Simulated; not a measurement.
# Simulated STM of W(321), part 2 of 3

Aim: Tersoff-Hamann images and vacuum spectra of W(321).

Plane-wave DFT, PBE-D3(BJ), built-in PAW (the session's first sound run).

So far. Step 2 (Relaxation): The work function of the upper face is 4.43 eV.

### 3. Images and spectra

This step: plane-wave DFT, PBE-D3(BJ), built-in PAW; Tersoff-Hamann images.

In the Tersoff-Hamann model the current follows the density of the states between the Fermi level and the bias, at the tip's place. That density is a faint tail, so the mesh is dense, empty bands are added and converged tightly, and narrow windows give the spectrum.

File input.yaml:

```yaml
crystal:
  lattice:
    - [2.73664028, 0.0, 0.0]
    - [-0.91221343, 6.8263802, 0.0]
    - [0.0, 0.0, 25.4454552444]
  atoms:
    - { symbol: W, position: [0.64285714, 0.92857143, 0.3340478651] }
    - { symbol: W, position: [0.85714286, 0.57142857, 0.3672382921] }
    - { symbol: W, position: [0.07142857, 0.21428571, 0.400428719] }
    - { symbol: W, position: [0.2992484128, 0.858416496, 0.4299046892] }
    - { symbol: W, position: [0.5201737337, 0.5034086403, 0.4641765551] }
    - { symbol: W, position: [0.723403434, 0.1434860758, 0.4990682893] }
    - { symbol: W, position: [0.9353323861, 0.7879712434, 0.5316575584] }
    - { symbol: W, position: [0.1562736186, 0.4296883072, 0.5646509149] }
    - { symbol: W, position: [0.3595888957, 0.0711350622, 0.6001338717] }
    - { symbol: W, position: [0.6080156667, 0.7190330616, 0.6281729968] }
    - { symbol: W, position: [0.839929692, 0.3678829037, 0.6578411043] }
kpoints:
  mp_grid: { grid: [22, 10, 1] }
hamiltonian:
  xc: pbe
  dispersion: d3bj
scf:
  occupations: { method: fermi_dirac, width: 0.05 }
  convergence: { dr2_threshold: 1.0e-09 }
  n_extra_bands: 23
efield:
  axis: 3
  dipole_correction: true
  ramp_position: 0.97
  ramp_width: 0.06
output:
  band_densities:
    - { e_range: [-0.05, 0] }
    - { e_range: [-0.4, 0] }
    - { e_range: [-1.2, 0] }
    - { e_range: [0, 0.05] }
    - { e_range: [0, 0.4] }
    - { e_range: [0, 1.2] }
    - { e_range: [-2.0, -1.8] }
    - { e_range: [-1.8, -1.6] }
    - { e_range: [-1.6, -1.4] }
    - { e_range: [-1.4, -1.2] }
    - { e_range: [-1.2, -1.0] }
    - { e_range: [-1.0, -0.8] }
    - { e_range: [-0.8, -0.6] }
    - { e_range: [-0.6, -0.4] }
    - { e_range: [-0.4, -0.2] }
    - { e_range: [-0.2, 0.0] }
    - { e_range: [0.0, 0.2] }
    - { e_range: [0.2, 0.4] }
    - { e_range: [0.4, 0.6] }
    - { e_range: [0.6, 0.8] }
    - { e_range: [0.8, 1.0] }
    - { e_range: [1.0, 1.2] }
    - { e_range: [1.2, 1.4] }
    - { e_range: [1.4, 1.6] }
    - { e_range: [1.6, 1.8] }
    - { e_range: [1.8, 2.0] }
  band_residual_tolerance: 0.0001
  dos: { projected: true, e_range: [-5, 4] }
  write_potential: true
  write_density: true
  volumetric_format: npy
```

Run with:

```sh
$ dft run input.yaml --threads 4 --pin off --max-ram 6144MiB --backend cpu --events-out ev --progress --plain --runs-dir out
```

Numbers of over 12 decimals in the logs are rounded to 6 here.

Log:

```text
[...]
Crystal: 11 atoms, lattice volume = 475.355 Å³
Basis set: ecut = 420 eV, 9363 PW (Γ)
Bands: 100, of which v1, the nominal top of the filled ones, is band 77 counted from 1 (76 counted from 0)
Symmetry: 1 space group operations
[...]
k-points: 112 of 220 (time reversal used)
[...]
SCF iter   1: F=—  HF=-114230.298601 eV  |F-HF|=—  |Δ(HF+E_count)|=         —  Δρ=7.21e-3  dr2=3.06e0  ethr=1.77e-3  p=-0.005 e·Å  D=-1.73e-3 V/Å  ΔV_dip=0.04 eV  dr2_dipole=7.84e-3  V_vac-E_F(+/−)=4.62/4.57 eV  ⟨swp⟩=9.1  Hψ=52437  notcnv=0  defer=440
[...]
SCF iter  11: F=-114230.190550 eV  HF=-114230.190550 eV  |F-HF|=1.16e-10  |Δ(HF+E_count)|=  2.04e-10  Δρ=7.97e-8  dr2=5.36e-11  ethr=1.00e-12  p=-0.006 e·Å  D=-2.40e-3 V/Å  ΔV_dip=0.06 eV  dr2_dipole=6.99e-13  V_vac-E_F(+/−)=4.43/4.37 eV  ⟨swp⟩=2.2  Hψ=19345  notcnv=0
SCF 1 converged in 11 iterations: F = -114230.190550 eV  dr2 = 5.36e-11
[...]
NSCF: frozen V_eff on 47 k-points
efield: sawtooth ramp at fractional position 0.9700 (kept from the solve that this one continues, or follows in the run), width 0.0600; the density the first Hamiltonian is built on has a dipole p = -0.006 e·Å; the dipole correction subtracts the counter field D = -2.40e-3 V/Å, which shifts the + side's vacuum level by +0.06 eV against the − side's; the planar-averaged density in the ramp window peaks in size at 3.0e-6 e/Å³
WARN: The output density's exchange-correlation potential varies sharply where the density is thin. Do not read a vacuum level from v_tot or v_xc, or from such a field of the output density. On a cell that repeats whose density bears no net charge and no dipole along the vacuum's axis use v_es (v_loc + v_h of the components); under efield.dipole_correction with no amplitude use v_es + v_field, which holds any externa [...]
SCF converged after 11 iterations
Free energy (F): -114230.190550 eV
[...]
Internal energy: -114230.123883 eV  (E = F + TS)
E sigma→0 (E₀):  -114230.157216 eV
Entropy (-TS):   -0.066667 eV (-6.061 meV/atom)
Fermi energy:    5.555594 eV
Dipole field:    D = -0.002402 V/Å  (p = -0.006309 e·Å, saw-weighted, corrected)
Work function:   Φ+ = 4.4303 eV   Φ− = 4.3692 eV
[...]
--- Band table (eV; the first three rows and the last of 112) ---
  k-point 0: bands = [... 73 lower, 4.4268, 4.6963, 5.0480, 5.3147, 5.4420, 5.6902, 6.1280, 6.1704, ... 19 higher]
  k-point 1: bands = [... 73 lower, 4.4590, 4.7070, 5.0249, 5.3127, 5.4277, 5.7729, 6.2017, 6.2748, ... 19 higher]
  k-point 2: bands = [... 73 lower, 4.5109, 4.6534, 5.0792, 5.1994, 5.6408, 5.9104, 6.3572, 6.4731, ... 19 higher]
  k-point 111: bands = [... 73 lower, 5.1630, 5.8989, 5.9548, 6.1482, 6.3733, 6.5726, 6.6737, 6.9036, ... 19 higher]
--- Band densities, each state counted as filled ---
  window                                       electrons  max residual (eV)  cut levels
  e_range: [-0.05, 0]                           0.372727             3.0e-6           0
  e_range: [-0.4, 0]                            3.018182             3.3e-6           0
  e_range: [-1.2, 0]                            9.981818             3.3e-6           0
  e_range: [0, 0.05]                            0.509091             9.5e-6           0
  e_range: [0, 0.4]                             3.600000             4.9e-5           0
  e_range: [0, 1.2]                            11.500000             5.0e-5           0
  e_range: [-2, -1.8]                           2.672727             2.0e-6           0
  e_range: [-1.8, -1.6]                         2.909091             2.0e-6           0
  e_range: [-1.6, -1.4]                         2.745455             2.0e-6           0
  e_range: [-1.4, -1.2]                         2.290909             2.1e-6           0
  e_range: [-1.2, -1]                           2.009091             2.2e-6           0
  e_range: [-1, -0.8]                           1.790909             2.9e-6           0
  e_range: [-0.8, -0.6]                         1.563636             2.9e-6           0
  e_range: [-0.6, -0.4]                         1.600000             2.9e-6           0
  e_range: [-0.4, -0.2]                         1.572727             3.0e-6           0
  e_range: [-0.2, 0]                            1.445455             3.3e-6           0
  e_range: [0, 0.2]                             1.709091             4.9e-5           0
  e_range: [0.2, 0.4]                           1.890909             4.9e-5           0
  e_range: [0.4, 0.6]                           2.000000             5.0e-5           0
  e_range: [0.6, 0.8]                           1.809091             3.6e-5           0
  e_range: [0.8, 1]                             1.690909             3.4e-5           0
  e_range: [1, 1.2]                             2.400000             3.5e-5           0
  e_range: [1.2, 1.4]                           2.290909             3.5e-5           0
  e_range: [1.4, 1.6]                           2.690909             3.5e-5           0
  e_range: [1.6, 1.8]                           2.809091             3.4e-5           0
  e_range: [1.8, 2]                             2.909091             3.5e-5           0
```

Wall time 5.1 min (4 threads of AMD EPYC 7B13 (Zen 3), shared host); peak memory 5.1 GiB; 20 min of CPU time.

In the SCF lines HF is the Harris–Foulkes energy and dr2 the Hartree energy of the density residual, in eV; the loop may stop once dr2 is under the threshold and the program's other checks hold. Hψ counts applications of the Hamiltonian.

This step gave:

```
energy at zero smearing        : -114230.1572 eV
work function, upper face      : 4.430 eV
work function, lower face      : 4.369 eV
dipole along the normal        : -0.006309 e·Å
decay constant at -0.05 V      : 1.147 Å⁻¹
decay constant at -0.4 V       : 1.131 Å⁻¹
decay constant at -1.2 V       : 1.169 Å⁻¹
decay constant at +0.05 V      : 1.149 Å⁻¹
decay constant at +0.4 V       : 1.086 Å⁻¹
decay constant at +1.2 V       : 1.037 Å⁻¹
step between the vacuum levels : 0.06111 eV
```

Tip height over the top atom over a1 and a2. Constant current at the density 1.143e-05 e/Å^3, sample bias +0.05 V.

Ten even steps from '_' (2.65 Å) to '@' (3.84 Å):
```
________________________________________
________________________________________
..______________........................
......................::::::::::::::....
::::::::::::::::::::::::::::::::::::::::
----------------------------------------
========================================
++++++++++++++++++++++++++++++++++++++++
****************************************
########################################
%%%%%%%%%%%%%%%%%%%%%%%%%%%%%%%%%%%%%%%%
@@@@@@@@@@@@@@@@@@@@@@@@@@@@@@@@@@@@@@@@
@@@@@@@@@@@@@@@@@@@@@@@@@@@@@@@@@@@@@@@@
@@@@@@@@@@@@@@@@@@@@@@@@@@@@@@@@@@@@@@@@
@@@@@@@@@@@@@@@@@@@@@@@@@@@@@@@@@@@@@@@@
@@@@@@@@@@@@@@@@@@@@@@@@@@@@@@@@@@@@@@@@
@@@@@@@@@@@@@@@@@@@@@@@@@@@@@@@@@@@@@@@@
%%%%%%%%%%%%%%%%%%%%%%%%%%%%%%%%%%%%%%%%
%%%%%%%%%%%%%%%%%%%%%%##############%%%%
**############**************************
++++++++++++++++++++++++++++++++++++++++
----------------------------------------
::::::::::::::::::::::::::::::::::::::::
________________________________________
```
Columns: a1 from 0 to 0.95; rows upwards: a2 from 0 to 0.958.

Tip height over the top atom over a1 and a2. Constant current at the density 1.169e-04 e/Å^3, sample bias +0.4 V.

Ten even steps from '_' (2.67 Å) to '@' (3.83 Å):
```
________________________________________
________________________________________
________________________..........______
............................::..........
::::::::::::::::::::::------------::::::
------------------==================----
==============++++++++++++++++++++++====
++++++++++++************************++++
**************################**********
########################################
%%%%%%%%%%%%%%%%%%%%%%%%%%%%%%%%%%%%%%%%
@@@@@@@@@@@@@@@@@@@@@@@@@@@@@@@@@@@@@@@@
@@@@@@@@@@@@@@@@@@@@@@@@@@@@@@@@@@@@@@@@
@@@@@@@@@@@@@@@@@@@@@@@@@@@@@@@@@@@@@@@@
@@@@@@@@@@@@@@@@@@@@@@@@@@@@@@@@@@@@@@@@
@@@@@@@@@@@@@@@@@@@@@@@@@@@@@@@@@@@@@@@@
@@@@@@@@@@@@@@@@@@@@@@@@@@@@@@@@@@@@@@@@
%%%%%%%%%%%%%%%%%%%%%%%%%%%%%%%%%%%%%%%%
%%%%%%%%%%%%%%%%%%%%%%%%%%%%########%%%%
######################******************
++++++++++++++++++++++++++++++++++++++++
============================------======
::::::::::::::::::::::::::::::::::::::::
________________________________________
```
Columns: a1 from 0 to 0.95; rows upwards: a2 from 0 to 0.958.

Tip height over the top atom over a1 and a2. Constant current at the density 9.839e-06 e/Å^3, sample bias -0.05 V.

Ten even steps from '0' (2.58 Å) to '9' (3.83 Å):
```
00000000000000000000
00000000000000000000
00000000000000000000
11111111111111111111
22222222222222222222
33333333333333333333
44444444444444444444
55555555555555555555
66666666666666666666
77777777777777777777
88888888888888888888
88888888888888888888
99999999999999999999
99999999999999999999
99999999999999999999
99999999999999999999
99999999999999999999
99999999999999999999
88888888888888888888
77777777777777777777
66666666666666666666
55555555555555555555
33333333333333333333
12222222221111111111
```
Columns: a1 from 0 to 0.95; rows upwards: a2 from 0 to 0.958.

Tip height over the top atom over a1 and a2. Constant current at the density 1.590e-04 e/Å^3, sample bias -1.2 V.

Ten even steps from '_' (2.95 Å) to '@' (3.78 Å):
```
________________________________________
________________________________________
________________________________________
........................................
::::::::::::::::::::::::::::::::::::::::
----------------------------------------
========================================
++++++++++++++++++++++++++++++++++++++++
****************************************
########################################
%%%%%%%%%%%%%%%%%%%%%%%%%%%%%%%%%%%%%%%%
@@@@@@@@@@@@@@@@@@@@@@@@@@@@@@@@@@@@@@@@
@@@@@@@@@@@@@@@@@@@@@@@@@@@@@@@@@@@@@@@@
@@@@@@@@@@@@@@@@@@@@@@@@@@@@@@@@@@@@@@@@
@@@@@@@@@@@@@@@@@@@@@@@@@@@@@@@@@@@@@@@@
@@@@@@@@@@@@@@@@@@@@@@@@@@@@@@@@@@@@@@@@
@@@@@@@@@@@@@@@@@@@@@@@@@@@@@@@@@@%%%%@@
%%%%%%%%%%%%%%%%%%%%%%%%%%%%%%%%%%%%%%%%
########################################
****************************************
============++++========================
----------------------------------------
........................................
________________________________________
```
Columns: a1 from 0 to 0.95; rows upwards: a2 from 0 to 0.958.

Density over a1 and a2. Constant height 3.5 Å over the top atom, sample bias -0.4 V.

Values in units of 1e-4 e/Å³, 12 rows by 16 columns, each cell a mean:
```
0.2 0.2 0.2 0.2 0.2 0.2 0.2 0.2 0.2 0.2 0.2 0.2 0.2 0.2 0.2 0.2
0.3 0.3 0.3 0.3 0.3 0.3 0.3 0.3 0.3 0.3 0.3 0.3 0.3 0.3 0.3 0.3
0.4 0.4 0.4 0.4 0.4 0.4 0.4 0.4 0.4 0.4 0.4 0.4 0.4 0.4 0.4 0.4
0.6 0.6 0.6 0.6 0.6 0.6 0.6 0.6 0.6 0.6 0.6 0.6 0.6 0.6 0.6 0.6
0.9 0.9 0.9 0.9 0.9 0.9 0.9 0.9 0.9 0.9 0.9 0.9 0.9 0.9 0.9 0.9
1.2 1.2 1.2 1.2 1.2 1.2 1.3 1.3 1.2 1.2 1.2 1.2 1.2 1.2 1.2 1.2
1.4 1.4 1.5 1.5 1.5 1.5 1.5 1.5 1.5 1.5 1.5 1.4 1.4 1.4 1.4 1.4
1.4 1.4 1.4 1.5 1.5 1.5 1.5 1.5 1.5 1.4 1.4 1.4 1.4 1.4 1.4 1.4
1.1 1.1 1.1 1.2 1.2 1.2 1.2 1.2 1.1 1.1 1.1 1.1 1.1 1.1 1.1 1.1
0.7 0.7 0.7 0.7 0.7 0.7 0.7 0.7 0.7 0.7 0.7 0.7 0.7 0.7 0.7 0.7
0.4 0.4 0.4 0.4 0.4 0.4 0.4 0.4 0.4 0.4 0.4 0.4 0.4 0.4 0.4 0.4
0.2 0.2 0.2 0.2 0.2 0.2 0.2 0.2 0.2 0.2 0.2 0.2 0.2 0.2 0.2 0.2
```
Columns: a1 from 0 to 0.95; rows upwards: a2 from 0 to 0.958.

The local density of states 4 A over the top atom by energy, zero at the Fermi level; values in e/(Å³ eV):

```csv
energy (eV),mean over the cell,over W (atom 11)
-1.90,7.9e-6,1.3e-5
-1.70,9.6e-6,1.5e-5
-1.50,1.5e-5,2.5e-5
-1.30,1.8e-5,3.1e-5
-1.10,2.3e-5,4.1e-5
-0.90,2.8e-5,5.1e-5
-0.70,3.1e-5,5.2e-5
-0.50,4.4e-5,6.9e-5
-0.30,5.5e-5,9.4e-5
-0.10,6.7e-5,1.2e-4
-0.03,6.3e-5,1.2e-4
0.03,7.3e-5,1.5e-4
0.10,8.5e-5,1.6e-4
0.30,1.1e-4,2.2e-4
0.50,1.2e-4,2.5e-4
0.70,1.1e-4,2.1e-4
0.90,1.0e-4,2.1e-4
1.10,1.8e-4,3.6e-4
1.30,1.9e-4,3.7e-4
1.50,1.3e-4,2.5e-4
1.70,1.9e-4,3.7e-4
1.90,1.9e-4,3.7e-4
```

States from -0.4 to 0 eV. Planar mean of the window's density against height over the top atom:

```csv
height over the top atom (Å),planar mean of the window's density (e/Å³)
1.50,0.00466
1.75,0.00298
2.00,0.00184
2.25,0.00111
2.50,6.6e-4
2.75,3.9e-4
3.00,2.3e-4
3.25,1.3e-4
3.50,7.5e-5
3.75,4.3e-5
4.00,2.4e-5
4.25,1.4e-5
4.50,7.8e-6
4.75,4.4e-6
5.00,2.5e-6
5.25,1.4e-6
5.50,7.7e-7
5.75,4.3e-7
6.00,2.4e-7
6.25,1.3e-7
6.50,7.4e-8
6.75,4.1e-8
7.00,2.3e-8
```

Projected DOS per atom over height of the atomic layer and energy from the Fermi level. Layers: W W W W W W W W W W W from below.

Ten even steps from '_' (0.27 states/eV) to '@' (1.91 states/eV), each cell a mean:
```
****++++**==**++++++**
##**--**++==++**==++**
##**==##++++++**++++**
**++--++==--======++++
++==--------------==++
==--::::::::::::----==
++==--....::....--==++
++--::......____::--==
**--::__________::--++
**--::____..____::--++
##==::__..::..__::==**
%%**==::--==--::++**%%
%%****==----==--****##
%%**##==++++++==****##
++**++====++====++++++
**####++++****++##****
==++####%%@@@@####++++
..::--****++****----::
..::....::....::..::..
..::::--::::::::::::..
::----++------++----::
::--==##======##==----
```
Columns: height of the atomic layer (Å) from 8.5 to 16.7 (not evenly spaced); rows upwards: energy from the Fermi level (eV) from -4.97 to 2.59.

Band density in the cb plane at fractional x = 0.299, with atoms of W within 0.2 Å of it.

Ten steps, logarithmic in the rise over the least value, from '0' (0.00 × 1e-3 Å⁻³) to '9' (6.17 × 1e-3 Å⁻³), each cell a mean:
```
13467899876567877655555578888875432100000000
13467898777668888655556666778876532100000000
12456787776678888655566655567876542110000000
12345666666678888655566654467877543210000000
11234556666667777655566544578987543210000000
01234456666666666544455555678987653221000000
01123456777655666545555556777887654321000000
00123457787655567666666567777777665432100000
00113457887655567777666678877777766532100000
00012356787655678776656789877778887543110000
00012345677766677765556788776678987653210000
00011234567777766655556788666679998653210000
00011234456888765555566666656689987653210000
00122344556898755555565556667788887543110000
01234455667888755555565568888877776432100000
11345667777777755555555579989876654321100000
12356788776666555555555579899765543211000000
12457898876556655655555589999765432110000000
```
Columns run along c (16.0 Å, from fractional 0.23 to 0.85 of the cell), rows up along b (6.9 Å). Atoms in or near the plane, at fractional coordinates: W at (0.43, 0.86), W at (0.60, 0.07).

Band density in the cb plane at fractional x = 0.299, with atoms of W within 0.2 Å of it.

Ten steps, logarithmic in the rise over the least value, from '0' (0.00 × 1e-2 Å⁻³) to '9' (4.89 × 1e-2 Å⁻³), each cell a mean:
```
23568999886567877655444468998876432110000000
23567999887668888654455557888876543210000000
23467888776678877655566556677887643210000000
12456777666568887655566555567887654211000000
12345666666567777544566554578888654321000000
11234567776655666544455545678887654321000000
01234567887655566645545555677777665421100000
01224567888755567766555567766677765432100000
00123567888766667876655678766677776542100000
00123467888766678776555778766678877543110000
00112456777776667655556788766678987643210000
00112345667777665555556788666678987643110000
00112334567887755555555667666678887543100000
00122344557998755555555567777777776532100000
01223455567898755555655579988877665421100000
12345566677777755555655679988876543321000000
12356777776666655555555689899765433210000000
13467898876566666555554579999765432110000000
```
Columns run along c (16.0 Å, from fractional 0.23 to 0.85 of the cell), rows up along b (6.9 Å). Atoms in or near the plane, at fractional coordinates: W at (0.43, 0.86), W at (0.60, 0.07).

(Part 2 of 3 ends here.)

[Logs are printed without paths, hosts, clocks, repeated set-up lines and the standing remarks that a program may print on its own settings, such as how far it seeks lower states.]

[Hosts, paths, dates, database ids (printed as entryN), source tags and the programs' standing remarks are cut or masked in the printed files.]
